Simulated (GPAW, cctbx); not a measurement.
## How far are the atoms of LiCu4Bi from free atoms?

Question: by how much does bonding change the X-ray structure factors of LiCu4Bi, how firmly does DFT give the change, and what does a routine refinement make of it?

The cell comes from substitution in a known structure type and wasn't matched to any measured phase. All numbers below are calculated.

**1. Relax the structure**

The density hangs on the geometry, so cell and atoms are relaxed first, with the symmetry held. The cutoff is set higher than for the density because stress converges slowly with plane waves.

Settings: GPAW 26.7.0, PBE, 670 eV, 5×5×5 k-points, Fermi–Dirac width 0.1 eV, BFGS to 0.03 eV/Å.

```text
cell
1.0
     0.000000000    3.639500000    3.639500000
     3.639500000    0.000000000    3.639500000
     3.639500000    3.639500000    0.000000000
Bi Cu Li
1 4 1
Direct
0.000000000 0.000000000 0.000000000
0.376600000 0.376600000 0.376600000
0.870200000 0.376600000 0.376600000
0.376600000 0.870200000 0.376600000
0.376600000 0.376600000 0.870200000
0.750000000 0.750000000 0.750000000
```

```console
$ OMP_NUM_THREADS=1 mpirun -n 4 gpaw python run.py > gpaw.log
```

```text
BFGS:    0      -21.732832        0.385009
BFGS:    1      -21.737982        0.366318
BFGS:    2      -21.774902        0.174545
BFGS:    3      -21.777535        0.115744
BFGS:    4      -21.778813        0.051489
BFGS:    5      -21.778991        0.010817
cell  5.0614 5.0614 5.0614  60.00 60.00 60.00
volume 91.684 A^3, largest force 0.000 eV/A, largest stress 0.11 GPa
```

After 5 steps the volume has changed by -4.9 % and the energy by -0.046 eV; the largest stress left is 0.11 GPa. It took 23 s on 4 cores of AMD EPYC 9B45 (Zen 5) (shared host), peak memory 0.94 GiB.

Relaxed structure: F-43m (no. 216), a = 7.1579 Å, b = 7.1579 Å, c = 7.1579 Å, α = 90.00°, β = 90.00°, γ = 90.00°.

```
atom  mult.       x       y       z
 Bi1      4       0       0       0
 Cu1     16  0.3761  0.1239  0.8761
 Li1      4     1/4     3/4     3/4
```

**2. Density and charge transfer**

X-rays see the whole electron density, so the PAW density is rebuilt with its core regions. Subtracting spherical free atoms from the same code cancels the cores and leaves the deformation density Δρ, the part due to bonding.

Settings: PBE, 550 eV, 6×6×6 k-points, Fermi–Dirac width 0.1 eV; primitive cell of 6 atoms.

```console
$ OMP_NUM_THREADS=1 mpirun -n 4 gpaw python run.py > gpaw.log
```

```text
|iter:   1|       0s |  -25.818545 | +0.23 |       |
|iter:   2|       0s |  -23.852020 | -1.47 | -0.96 |
|iter:   3|       0s |  -21.786391 | -0.99 | -1.08 |
...
|iter:   8|       2s |  -21.694924c| -5.57 | -3.48 |
|iter:   9|       3s |  -21.694917c| -6.56 | -3.91 |
|iter:  10|       3s |  -21.694916c| -7.57c| -4.50c|
```

```text
grid (56, 56, 56)  electrons 202.000  moved by bonding 1.071 e
deformation density beyond 0.5 A of the nuclei: max 0.074, min -0.149 e/A^3
atom        x       y       z   Voronoi charge  moment
Bi1    0.0000  0.0000  0.0000      0.113       0.00
Cu2    0.6239  0.1283  0.6239     -0.020       0.00
Cu3    0.6239  0.6239  0.1283     -0.020       0.00
Cu4    0.1283  0.6239  0.6239     -0.020       0.00
Cu5    0.6239  0.6239  0.6239     -0.020       0.00
Li6    0.2500  0.2500  0.2500     -0.031       0.00
mean inner potential of superposed free atoms 20.397 V
total magnetic moment 0.000 muB
```

Deformation density in a plane through the shortest contact of the Cu atom at the origin, in 0.01 e/Å³ (clipped at ±99); x from -1.6 to 4.1 Å, y from 2.4 down to -2.4 Å:

```text
  0  -1   0   1   1   0  -7   .   .  -7   0   1   1   0  -1   0
  0  -1   0   1   1   0  -8   .   .  -8   0   1   1   0  -1   0
  0   0   0   1   2   2  -3 -11 -11  -3   2   2   1   0   0   0
  1   1   1   1   2   4   5   3   3   5   4   2   1   1   1   1
  1   2   1  -1  -3  -1   4   6   6   4  -1  -3  -1   1   2   1
  2   3   0  -7   . -15  -4   5   5  -4 -15   .  -7   0   3   2
  1   4  -2 -18   .   .  -7   4   4  -7   .   . -18  -2   4   1
  3   5   1 -10   . -10  -3   3   3  -3 -10   . -10   1   5   3
  5   6   4   0  -3  -2   1   2   2   1  -2  -3   0   4   6   5
  3   3   4   4   2   1   1   1   1   1   1   2   4   4   3   3
 -7 -10  -5   1   2   1   1   0   0   1   1   2   1  -5 -10  -7
  .   . -13  -3   1   1   0  -1  -1   0   1   1  -3 -13   .   .
  .   . -13  -3   1   1   0  -1  -1   0   1   1  -3 -13   .   .
```

Atoms in or within 0.15 Å of the plane: Cu (0.0, 0.0), Cu (3.8, -2.2), Cu (-1.3, -2.2), Cu (1.2, 2.2), Cu (2.5, 0.0) Å. Dots mark points within about 0.45 Å of a nucleus; large values next to them are atomic features.

Li gains most (-0.03 e) and Bi loses most (+0.11 e), which isn't the order of electronegativity: valence and coordination count too, and Voronoi cells cut space at the midplane whatever the atoms' sizes. Along the shortest contact from the Cu atom at the map's origin, Cu–Cu at 2.51 Å, Δρ is +0.05 e/Å³ at the midpoint: little piles up between the atoms, as is usual in a metallic crystal, which this run finds. At the midpoints of other shortest contacts it is +0.01 (Cu–Li, 2.96 Å), +0.01 (Bi–Cu, 2.97 Å) and -0.01 (Bi–Li, 3.10 Å) e/Å³. Point values carry grid noise of about 0.01 e/Å³. The run needed 10 iterations, 9.2 s.

**3. From the density to structure factors**

The Fourier components of Δρ, added to those of the free atoms, give the static X-ray structure factors; the Mott–Bethe relation turns them into the Fourier components V of the potential that fast electrons feel.

```text
static structure factors of the conventional cell: F in electrons, V (Mott-Bethe) in volts
   h  k  l      d  |F| table  |F| free   |F| DFT   change   |V| free  |V| DFT  change %
   1  1  1  4.1326   207.316   207.215   206.878   -0.338     3.134    3.211      2.5
   0  2  0  3.5789   298.724   298.543   298.351   -0.192     4.452    4.483      0.7
   0  2  2  2.5307   288.682   288.547   288.558    0.011     4.446    4.445     -0.0
   1  3  1  2.1582   418.276   417.015   415.583   -1.432     6.341    6.427      1.4
   2  2  2  2.0663   437.884   435.729   433.381   -2.348     6.892    7.030      2.0
   0  4  0  1.7895    67.738    65.361    63.199   -2.163     2.180    2.266      4.0
   1  3  3  1.6421   178.166   178.263   178.393    0.131     1.978    1.984      0.3
   0  4  2  1.6006   235.887   235.920   236.006    0.086     2.489    2.486     -0.1
   2  4  2  1.4611   243.364   243.281   243.377    0.096     2.691    2.689     -0.1
   3  3  3  1.3775   344.590   343.996   343.627   -0.369     4.202    4.212      0.2
   1  5  1  1.3775   351.588   350.976   350.667   -0.310     4.287    4.295      0.2
   0  4  4  1.2653   494.944   494.057   493.673   -0.384     6.275    6.283      0.1
   1  5  3  1.2099   151.588   151.594   151.700    0.105     1.375    1.374     -0.1
   2  4  4  1.1930   216.053   215.996   216.072    0.076     1.963    1.962     -0.1
```

The largest X-ray change is -2.35 e on 222, 0.5 % of |F|. For electrons V goes as (Z − F)/g², and among components above 0.1 V the largest relative change is this: |V| of 040 moves by +4.0 % (2.18 to 2.27 V) against -3.3 % in |F|. The tabulated Hartree–Fock atoms differ from the free DFT atoms by up to 2.38 e, so the choice of reference atom matters too.

**4. Which functional?**

The same geometry is run with other functionals, to see whether the bonding signal is larger than the spread between approximations. Free atoms are LDA for LDA and PBE otherwise; meta-GGAs and hybrids keep PBE cores. Any other changed setting is in the row's label.

| run | ΔF 222 (e) | ΔF 040 (e) | ΔF 131 (e) | q(Li) (e) | moved (e) | time |
| --- | --- | --- | --- | --- | --- | --- |
| PBE | -2.348 | -2.163 | -1.432 | -0.031 | 1.071 | 9.2 s |
| LDA | -2.348 | -2.195 | -1.423 | -0.028 | 1.060 | 8.8 s |
| SCAN | -2.225 | -1.738 | -1.408 | +0.029 | 1.015 | 18 s |

At the base's settings ΔF(222) spans -2.348 to -2.225 e, a spread of 5 % of the PBE value; over the three listed reflections the spread is at most 21 %, so sign and size hold across the functionals. Times are from shared hosts.

**5. Refining ordinary atoms against data with bonding**

Routine crystallography fits spherical atoms. To see the bias, intensities are simulated from tabulated atoms plus the DFT change ΔF, so that bonding alone can misfit (5984 reflections of the full sphere, merged to the counts below, to 0.4 Å, 1 % proportional noise plus counting noise, assumed isotropic U as listed, Δρ smeared by the mean U) and refined with cctbx over different ranges.

```csv
range,data,R1,GooF,U Bi1 (true 0.0061),U Cu1 (true 0.0091),U Li1 (true 0.0157),largest shift (Å),"Δρ max, min (e/Å³)"
all data,344,0.0025,1.08,0.0061,0.0091,0.0155,0.0000,"0.33, -0.20"
"low resolution, d > 0.84",51,0.0024,1.34,0.0059,0.0090,0.0157,0.0000,"0.13, -0.09"
"high order, d < 0.75",276,0.0026,1.01,0.0061,0.0091,0.0153,0.0001,"0.21, -0.18"
"occupancies free, d > 0.7",81,0.0020,1.08,0.0061,0.0088,0.0166,0.0001,"0.18, -0.11"
```

With all data GooF is 1.08, diluted by the many high-angle data; the misfit shows at low resolution; the top residual peak lies 1.45 Å from Cu and 1.45 Å from Cu, between them. No U is off by more than 3 s.u. at low resolution. With Bi1 held at 1 and the scale free, the other occupancies refine to Cu1 0.993(0.001) and Li1 1.027(0.035), on sites that are all full: they absorb part of the misfit, and only ratios to the fixed site mean anything.

**6. Answer**

Bonding moves 1.07 e in the primitive cell of LiCu4Bi and changes the structure factors of the conventional cell in the table above by at most 2.35 e (222, 0.5 %), and among reflections above 2 % of the strongest by up to 3.3 % (040). The shortest bond, Cu–Cu, has Δρ = +0.05 e/Å³ at its midpoint, with no localised bond charge. At the base's settings ΔF(222) spans -2.348 to -2.225 e, a spread of 5 % of the PBE value; over the three listed reflections the spread is at most 21 %, so sign and size hold across the functionals. With all data GooF is 1.08, diluted by the many high-angle data. Limits: static density, frozen cores, no spin–orbit coupling.

[Outputs are excerpts: Python notices, other lines and further rows are left out; steps that failed or that the build refused (PBEsol, TPSS) are not shown.]

[Logs are printed without paths, hosts, clocks, repeated set-up lines and the standing remarks that a program may print on its own settings, such as how far it seeks lower states.]
